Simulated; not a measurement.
# NaH/NaF: band offsets and transmission through a thin layer, part 5 of 6

Is the second crystal in NaH/NaF a barrier for electrons, for holes, or both? The lead is NaH rock salt(001) and the layer set into it NaF rock salt(001), on a common net of side 3.422 Å (+0.0 % and +3.0 % against typed lattice constants near PBE's). Layer spacings come from each crystal relaxed along the normal on that net, and the joins take the mean spacing. The first steps treat the bulk crystals alone. PBEsol has lattice constants of its own, so the true strain differs.

PBEsol DFT, plane waves, PAW files (the session's first sound run).

So far, slowest decay in the lead, at its filling level (Å⁻¹): step 6 (T(E) of the stack, stack NaH 8 / NaF 2, barrier thickness …) 0.330.

### Step 10. Comparing the runs

Times are for 4 threads of Arm Neoverse V2, shared host. Results by setting:

```
no.  barrier thickness (Å)  potential step in the lower lead (meV)   time  memory (GiB)
  1                    4.6                                       0  7.4 s          0.77
  2                   6.87                                     0.2   11 s          0.95
  3                  11.42                                     0.4   16 s           1.2
  4                  15.97                                     0.5   23 s           1.6
```

The runs together. The transmission, mean over the listed wavevectors by energy, zero at the highest filled level on the SCF mesh:

```
energy (eV)      4.6     6.87   11.42    15.97
      -1.50   0.0274  0.00334  4.8e-5   6.7e-7
      -1.23   0.0213  0.00234  2.7e-5   3.2e-7
      -0.96   0.0160  0.00163  1.7e-5   1.7e-7
      -0.69   0.0110  0.00107  1.0e-5   9.3e-8
      -0.42  0.00605   5.7e-4  5.1e-6   4.6e-8
      -0.06        0        0       0        0
       0.03        0        0       0        0
       0.21        0        0       0        0
       0.48        0        0       0        0
       0.75        0        0       0        0
       1.02        0        0       0        0
       1.29        0        0       0        0
       1.56        0        0       0        0
       1.83        0        0       0        0
       2.19        0        0       0        0
       2.46        0        0       0        0
       2.73        0        0       0        0
       3.00        0        0       0        0
       3.27        0        0       0        0
       3.54        0        0       0        0
       3.81   2.0e-4   2.2e-5  5.9e-9  1.2e-12
       4.08   5.0e-4   5.1e-5  1.5e-8  3.7e-12
       4.44   9.5e-4   9.0e-5  3.4e-8  1.1e-11
       4.71    0.438    0.197   0.410    0.400
       4.98    0.501    0.318   0.358    0.434
       5.25    0.488    0.387   0.383    0.386
       5.52    0.473    0.440   0.440    0.440
```

### Step 11. Band offsets

This step: Band offsets by the line-up of averaged potentials, PBEsol DFT, plane waves, PAW files.

The middles of both crystals in the thickest stack are taken as bulk-like. The averaged potential there ties each bulk run's band edges to one scale.

The input, align.yaml:

```yaml
offset:
  left: { bulk: { run: NaH.run }, window: [6.526, 11.292], period: 2.383 }
  right: { bulk: { run: NaF.run }, window: [24.151, 28.697], period: 2.273 }
  interface: { run: b7.run, axis: 3 }
```

On the command line:

```bash
$ dft align-bands align.yaml -- --threads 4 --pin off
```

Numbers of over 12 decimals in the logs are rounded to 6 here.

The log of the run:

```text
valence offset -2.807 eV, conduction offset -0.545 eV (right less left)
  left: levels by pbesol on the potential of pbesol; from 6.53 to 11.29 Å its average varies by 0.0002 eV and climbs by +0.0002; the bulk's density to 0.00 %
  right: levels by pbesol on the potential of pbesol; from 24.15 to 28.70 Å its average varies by 0.0001 eV and climbs by -0.0001; the bulk's density to 0.00 %
  line-up -1.4276 eV
```

The job ended after 0.07 s (4 threads of Arm Neoverse V2, shared host).

This step gave:

```yaml
valence_band_offset: -2.807 eV
conduction_band_offset: -0.5454 eV
line_up_of_the_mean_potentials: -1.428 eV
climb_of_the_potential_across_the_left_window: 1.61e-4 eV
climb_of_the_potential_across_the_right_window: -6.36e-5 eV
```

The valence offset is -2.81 eV. Inside the windows the averaged potential varies by 2.0e-4 eV at most, within the program's limit of 0.03 eV. By hand: the valence edge lies -0.107 eV from the mean potential in the first crystal and -1.486 eV in the second, and the means differ by -1.428 eV across the join, so the offset is (-1.486) − (-0.107) + (-1.428) = -2.807 eV.

### Step 12. The alignment as a diagram

This step: Band alignment, PBEsol DFT, plane waves, PAW files.

No new run: the edges on one scale.

Band alignment, in eV, zero at the valence edge of the left side:

```
              conduction bottom  valence top
NaH (PBEsol)               3.58         0.00
NaF (PBEsol)               3.03        -2.81
```

### Step 13. Relaxation

This step: PBEsol DFT, plane waves, PAW files.

System of this step: NaH (8) / NaF (3). The cell holds 22 atoms: 8 H, 11 Na and 3 F. Its edges and angles: a = 3.422 Å, b = 3.422 Å, c = 25.996 Å, α = 86.2°, β = 86.2°, γ = 90.0°. Regions: 0: NaH, 16 atoms (8 H and 8 Na); 1: NaF, 6 atoms (3 F and 3 Na). The structure's axis is c.

The stack is relaxed at a fixed cell, since the spacings at the joins were only estimated. The total length stays as laid. The atoms in the middle of the lead are held.

The input, input.yaml:

```yaml
crystal:
  lattice:
    - [3.422, 0.0, 0.0]
    - [0.0, 3.422, 0.0]
    - [1.711, 1.711, 25.8830155651]
  atoms:
    - { symbol: H, position: [0.0, 0.0, 0.0] }
    - { symbol: Na, position: [0.5, 0.5, 0.0] }
    - { symbol: H, position: [0.4539659271, 0.4539659271, 0.0920681458] }
    - { symbol: Na, position: [-0.0460340729, -0.0460340729, 0.0920681458] }
    - { symbol: H, position: [-0.0920681458, -0.0920681458, 0.1841362916] }
    - { symbol: Na, position: [0.4079318542, 0.4079318542, 0.1841362916] }
    - { symbol: H, position: [0.3618977813, 0.3618977813, 0.2762044374] }
    - { symbol: Na, position: [-0.1381022187, -0.1381022187, 0.2762044374] }
    - { symbol: H, position: [-0.1841362916, -0.1841362916, 0.3682725832] }
    - { symbol: Na, position: [0.3158637084, 0.3158637084, 0.3682725832] }
    - { symbol: H, position: [0.2698296355, 0.2698296355, 0.460340729] }
    - { symbol: Na, position: [-0.2301703645, -0.2301703645, 0.460340729] }
    - { symbol: H, position: [-0.2762044374, -0.2762044374, 0.5524088747] }
    - { symbol: Na, position: [0.2237955626, 0.2237955626, 0.5524088747] }
    - { symbol: H, position: [0.1777614897, 0.1777614897, 0.6444770205] }
    - { symbol: Na, position: [-0.3222385103, -0.3222385103, 0.6444770205] }
    - { symbol: F, position: [-0.3672101162, -0.3672101162, 0.7344202324] }
    - { symbol: Na, position: [0.1327898838, 0.1327898838, 0.7344202324] }
    - { symbol: F, position: [0.0888807449, 0.0888807449, 0.8222385103] }
    - { symbol: Na, position: [-0.4111192551, -0.4111192551, 0.8222385103] }
    - { symbol: F, position: [-0.4550283941, -0.4550283941, 0.9100567882] }
    - { symbol: Na, position: [0.0449716059, 0.0449716059, 0.9100567882] }
kpoints:
  mp_grid: { grid: [8, 8, 1] }
scf:
  occupations: { method: fixed }
  max_iter: 120
hamiltonian:
  xc: pbesol
output:
  eigenvalues: false
  forces: true
relax:
  f_tol: 0.03
  max_steps: 40
  constraints: [{ sites: [2, 3, 4, 5, 6, 7, 8, 9, 10, 11, 12, 13] }]
```

On the command line:

```bash
$ dft run input.yaml --threads 4 --pin off --max-ram 8192MiB --backend cpu --events-out ev --progress --plain --runs-dir out
```

The log of the run:

```text
[...]
settings of this run that can trade accuracy for cost: output.eigenvalues: false. Do not mix this run's numbers with those of runs without the same settings; the input reference describes each key
[...]
Crystal: 22 atoms, lattice volume = 303.092 Å³
Basis set: ecut = 420 eV, 5935 PW (Γ), exchange–correlation on 48×48×360 points (8 copies of the dense FFT grid, shifted against one another)
Bands: 86, of which v1, the nominal top of the filled ones, is band 64 counted from 1 (63 counted from 0)
Symmetry: 4 space group operations
k-points: 21 of 64
[...]
SCF iter   1: F=—  HF=-18771.993770 eV  |F-HF|=—  |Δ(HF+E_count)|=         —  Δρ=8.26e-3  dr2=1.53e-1  ethr=1.77e-3  ⟨swp⟩=5.0  Hψ=5344  notcnv=0  defer=390
[...]
SCF iter   6: F=-18771.935600 eV  HF=-18771.935604 eV  |F-HF|=3.76e-6  |Δ(HF+E_count)|=   8.62e-6  Δρ=5.33e-5  dr2=5.11e-6  ethr=9.02e-9  ⟨swp⟩=2.0  Hψ=5311  notcnv=0
SCF 1 converged in 6 iterations: F = -18771.935600 eV  dr2 = 5.11e-6
[...]
relax step   1: F+E_penalty+E_count = -18771.93560016 eV  Δ(F+E_penalty+E_count) = +0.000e0 eV  max|allowed force component| = 6.525e-2 eV/Å  Δτ_max = 0.0000 Å  (6 SCF iters, dr2 threshold 2.25e-5 eV, accepted)
[...]
SCF iter   6: F=-18771.935503 eV  HF=-18771.935503 eV  |F-HF|=3.22e-9  |Δ(HF+E_count)|=   8.43e-8  Δρ=1.89e-6  dr2=8.92e-9  ethr=7.81e-11  ⟨swp⟩=4.0  Hψ=4540  notcnv=0
SCF 2 converged in 6 iterations: F = -18771.935503 eV  dr2 = 8.92e-9
relax step   2: F+E_penalty+E_count = -18771.93550337 eV  Δ(F+E_penalty+E_count) = +9.679e-5 eV  max|allowed force component| = 6.148e-2 eV/Å  Δτ_max = 0.0274 Å  (6 SCF iters, rejected (line search))
SCF iter   1: F=—  HF=-18771.936948 eV  |F-HF|=—  |Δ(HF+E_count)|=         —  Δρ=7.92e-4  dr2=3.50e-3  ethr=2.76e-5  ⟨swp⟩=4.1  Hψ=2361  notcnv=0  defer=249
[...]
SCF iter   6: F=-18771.935603 eV  HF=-18771.935603 eV  |F-HF|=2.95e-8  |Δ(HF+E_count)|=   3.11e-8  Δρ=4.31e-6  dr2=3.92e-8  ethr=7.81e-11  ⟨swp⟩=4.0  Hψ=4601  notcnv=0
SCF 3 converged in 6 iterations: F = -18771.935603 eV  dr2 = 3.92e-8
relax step   3: F+E_penalty+E_count = -18771.93560324 eV  Δ(F+E_penalty+E_count) = -3.079e-6 eV  max|allowed force component| = 6.504e-2 eV/Å  Δτ_max = 0.0000 Å  (6 SCF iters, accepted)
[...]
relax step   4: F+E_penalty+E_count = -18771.93549700 eV  Δ(F+E_penalty+E_count) = +1.062e-4 eV  max|allowed force component| = 6.165e-2 eV/Å  Δτ_max = 0.0275 Å  (6 SCF iters, rejected (line search))
SCF iter   1: F=—  HF=-18771.937603 eV  |F-HF|=—  |Δ(HF+E_count)|=         —  Δρ=5.88e-4  dr2=1.83e-3  ethr=1.01e-5  ⟨swp⟩=3.4  Hψ=2449  notcnv=0  defer=252
[...]
SCF iter   6: F=-18771.936825 eV  HF=-18771.936825 eV  |F-HF|=1.74e-8  |Δ(HF+E_count)|=   3.53e-8  Δρ=3.35e-6  dr2=2.37e-8  ethr=7.81e-11  ⟨swp⟩=4.0  Hψ=4532  notcnv=0
SCF 5 converged in 6 iterations: F = -18771.936825 eV  dr2 = 2.37e-8
relax step   5: F+E_penalty+E_count = -18771.93682468 eV  Δ(F+E_penalty+E_count) = -1.221e-3 eV  max|allowed force component| = 2.464e-2 eV/Å  Δτ_max = 0.0105 Å  (6 SCF iters, accepted)
SCF converged after 6 iterations
Free energy (F): -18771.936825 eV
[...]
Internal energy: -18771.936825 eV  (E = F + TS)
E sigma→0 (E₀):  -18771.936825 eV
Fermi energy:    1.523242 eV
[...]
--- Forces (eV/Å), atoms counted from 1 ---
  atom   1  H      0.00000016     0.00000016    -0.00712935
  atom   2  Na     0.00000028     0.00000028    -0.01747844
  atom   3  H     -0.00000128    -0.00000128    -0.00800794
  atom   4  Na    -0.00000077    -0.00000077     0.00174370
  atom   5  H     -0.00000004    -0.00000004    -0.00021759
  atom   6  Na    -0.00000012    -0.00000012    -0.00024626
  atom   7  H     -0.00000005    -0.00000005    -0.00004555
  atom   8  Na     0.00000000     0.00000000    -0.00004592
  atom   9  H      0.00000005     0.00000005     0.00004555
  atom  10  Na    -0.00000000    -0.00000000     0.00004592
  atom  11  H      0.00000004     0.00000004     0.00021759
  atom  12  Na     0.00000012     0.00000012     0.00024626
  atom  13  H      0.00000128     0.00000128     0.00800794
  atom  14  Na     0.00000077     0.00000077    -0.00174370
  atom  15  H     -0.00000016    -0.00000016     0.00712935
  atom  16  Na    -0.00000028    -0.00000028     0.01747844
  atom  17  F     -0.00000204    -0.00000204    -0.02463980
  atom  18  Na     0.00000178     0.00000178    -0.00356651
  atom  19  F      0.00000000     0.00000000     0.00000000
  atom  20  Na    -0.00000000    -0.00000000     0.00000000
  atom  21  F      0.00000204     0.00000204     0.02463980
  atom  22  Na    -0.00000178    -0.00000178     0.00356651
  max |Σ_I F_I| component: 4.77e-18 eV/Å
--- Relaxed structure (5 steps of the walk, 3 accepted, 0 SCFs on fresh bases) ---
  F+E_penalty+E_count = -18771.93682468 eV   max|allowed force component| = 2.464e-2 eV/Å
  atoms:
    - { symbol: H, position: [-0.000202859, -0.000202859, 0.000403763] }
    - { symbol: Na, position: [0.500129, 0.500129, -0.000258331] }
    - { symbol: H, position: [0.453966, 0.453966, 0.092068] }
    - { symbol: Na, position: [-0.046034, -0.046034, 0.092068] }
    - { symbol: H, position: [-0.092068, -0.092068, 0.184136] }
    - { symbol: Na, position: [0.407932, 0.407932, 0.184136] }
    - { symbol: H, position: [0.361898, 0.361898, 0.276204] }
    - { symbol: Na, position: [-0.138102, -0.138102, 0.276204] }
    - { symbol: H, position: [-0.184136, -0.184136, 0.368273] }
    - { symbol: Na, position: [0.315864, 0.315864, 0.368273] }
    - { symbol: H, position: [0.269830, 0.269830, 0.460341] }
    - { symbol: Na, position: [-0.230170, -0.230170, 0.460341] }
    - { symbol: H, position: [-0.276204, -0.276204, 0.552409] }
    - { symbol: Na, position: [0.223796, 0.223796, 0.552409] }
    - { symbol: H, position: [0.177964, 0.177964, 0.644073] }
    - { symbol: Na, position: [-0.322367, -0.322367, 0.644735] }
    - { symbol: F, position: [-0.367140, -0.367140, 0.734279] }
    - { symbol: Na, position: [0.132752, 0.132752, 0.734495] }
    - { symbol: F, position: [0.088881, 0.088881, 0.822239] }
    - { symbol: Na, position: [-0.411119, -0.411119, 0.822239] }
    - { symbol: F, position: [-0.455099, -0.455099, 0.910198] }
    - { symbol: Na, position: [0.045010, 0.045010, 0.909982] }
[...]
```

Wall time 19 s (4 threads); peak memory 0.97 GiB.

Step by step:

```
step  energy less that of the first step (eV)  largest force component (eV/Å)
   1                                   0.0000                          0.0652
   2                                   0.0001                          0.0615
   3                                   0.0000                          0.0650
   4                                   0.0001                          0.0616
   5                                  -0.0012                          0.0246
```

Relaxation steps 2, 4 were tried and not accepted.

The atoms that moved most (Å):

```
atom     dx     dy      dz  length
  H1  0.000  0.000   0.010   0.010
 H15  0.000  0.000  -0.010   0.010
Na16  0.000  0.000   0.007   0.007
 Na2  0.000  0.000  -0.007   0.007
```

Numbers from this step:

```yaml
free_energy: -18771.9368 eV
fermi_energy: 1.523 eV
```

The largest force component on a free atom ends at 0.025 eV/Å.

### Step 14. T(E) with relaxed joins, stack NaH 8 / NaF 3, barrier thickness 6.87 Å

This step: PBEsol DFT, plane waves, PAW files; ballistic transmission by layer matching, the first crystal as both leads.

T(E) again on the relaxed positions.

The input, input.yaml:

```yaml
crystal:
  lattice:
    - [3.422, 0.0, 0.0]
    - [0.0, 3.422, 0.0]
    - [1.711, 1.711, 25.8830155651]
  atoms:
    - { symbol: H, position: [-0.0002028593, -0.0002028593, 0.000403763] }
    - { symbol: Na, position: [0.5001286591, 0.5001286591, -0.0002583309] }
    - { symbol: H, position: [0.4539659271, 0.4539659271, 0.0920681458] }
    - { symbol: Na, position: [-0.0460340729, -0.0460340729, 0.0920681458] }
    - { symbol: H, position: [-0.0920681458, -0.0920681458, 0.1841362916] }
    - { symbol: Na, position: [0.4079318542, 0.4079318542, 0.1841362916] }
    - { symbol: H, position: [0.3618977813, 0.3618977813, 0.2762044374] }
    - { symbol: Na, position: [-0.1381022187, -0.1381022187, 0.2762044374] }
    - { symbol: H, position: [-0.1841362916, -0.1841362916, 0.3682725832] }
    - { symbol: Na, position: [0.3158637084, 0.3158637084, 0.3682725832] }
    - { symbol: H, position: [0.2698296355, 0.2698296355, 0.460340729] }
    - { symbol: Na, position: [-0.2301703645, -0.2301703645, 0.460340729] }
    - { symbol: H, position: [-0.2762044374, -0.2762044374, 0.5524088747] }
    - { symbol: Na, position: [0.2237955626, 0.2237955626, 0.5524088747] }
    - { symbol: H, position: [0.177964349, 0.177964349, 0.6440732576] }
    - { symbol: Na, position: [-0.3223671693, -0.3223671693, 0.6447353515] }
    - { symbol: F, position: [-0.3671400099, -0.3671400099, 0.7342787261] }
    - { symbol: Na, position: [0.1327517993, 0.1327517993, 0.7344953222] }
    - { symbol: F, position: [0.0888807449, 0.0888807449, 0.8222385103] }
    - { symbol: Na, position: [-0.4111192551, -0.4111192551, 0.8222385103] }
    - { symbol: F, position: [-0.4550985004, -0.4550985004, 0.9101982945] }
    - { symbol: Na, position: [0.0450096904, 0.0450096904, 0.9099816984] }
kpoints:
  mp_grid: { grid: [8, 8, 1] }
scf:
  occupations: { method: fixed }
  max_iter: 120
hamiltonian:
  xc: pbesol
output:
  eigenvalues: true
  transmission:
    leads: [[6, 8]]
    kpoints: [[0.0, 0.0], [0.0, 0.5]]
    e_range: [-1.5, 5.6]
    de: 0.09
  write_potential: true
  write_density: true
  volumetric_format: npy
```

The log of the run:

```text
Warning: the atoms were moved onto the symmetric positions of the space group found under crystal.symmetry.tolerance 1.0e-5 (fractional; no operation is sought that the atoms, as they stand in a round, miss by more than twice it, and no atom is moved by as much as it), and the run uses the moved positions. Before a round's move an operation carried an atom to 9.46e-6 Å from where it should land, the largest such dist [...]
[...]
Crystal: 22 atoms, lattice volume = 303.092 Å³
Basis set: ecut = 420 eV, 5935 PW (Γ)
Bands: 86, of which v1, the nominal top of the filled ones, is band 64 counted from 1 (63 counted from 0)
Symmetry: 4 space group operations
k-points: 21 of 64
[...]
SCF iter   1: F=—  HF=-18771.994441 eV  |F-HF|=—  |Δ(HF+E_count)|=         —  Δρ=8.29e-3  dr2=1.54e-1  ethr=1.77e-3  ⟨swp⟩=5.0  Hψ=5588  notcnv=0  defer=397
[...]
SCF iter   7: F=-18771.936863 eV  HF=-18771.936863 eV  |F-HF|=8.14e-8  |Δ(HF+E_count)|=   9.65e-7  Δρ=5.48e-6  dr2=4.87e-8  ethr=7.81e-11  ⟨swp⟩=13.6  Hψ=10294  notcnv=0
SCF 1 converged in 7 iterations: F = -18771.936863 eV  dr2 = 4.87e-8
[...]
transmission: 11 of 72 steps passed
transmission: 19 of 72 steps passed
[...]
transmission: 72 of 72 steps passed
SCF converged after 7 iterations
Free energy (F): -18771.936863 eV
[...]
Internal energy: -18771.936863 eV  (E = F + TS)
E sigma→0 (E₀):  -18771.936863 eV
Fermi energy:    1.523373 eV
[...]
--- Band table (eV; the first three rows and the last of 21) ---
  k-point 0: bands = [... 60 lower, -0.4139, 0.2116, 0.7740, 1.2456, 4.9763, 6.0061, 6.3421, 7.3730, ... 18 higher]
  k-point 1: bands = [... 60 lower, -0.2647, 0.3277, 0.8691, 1.3005, 5.2618, 6.1848, 6.4822, 7.2677, ... 18 higher]
  k-point 2: bands = [... 60 lower, 0.1147, 0.6153, 1.0517, 1.3540, 5.9569, 6.5198, 6.5895, 6.6475, ... 18 higher]
  k-point 20: bands = [... 60 lower, 1.4666, 1.4672, 1.5232, 1.5234, 6.0023, 6.0024, 6.2187, 6.2187, ... 18 higher]
--- Transmission ---
  basis      : 101 plane waves across, 36 finite elements along
  points     : 2, as listed
[...]
channels       : 0.000000e0 a spin
[...]
slowest decay  : 0.3258 /Å at (0.0000, 0.0000)
  junction   : crystal 0 to crystal 0, 8.71 to 32.21 Å
    transmission   : 0.000000e0 a spin
[...]
```

It took 11 s on 4 threads; peak memory 0.95 GiB; 42 s of CPU time.

This step gave:

```
free energy                      : -18771.9369 eV
gap on the k-mesh                : 3.453 eV
potential step in the lower lead : 0.3 meV
```

(Part 5 of 6 ends here.)

[Logs are printed without paths, hosts, clocks, repeated set-up lines and the standing remarks that a program may print on its own settings, such as how far it seeks lower states.]

[Hosts, paths, dates, database ids (printed as entryN), source tags and the programs' standing remarks are cut or masked in the printed files.]
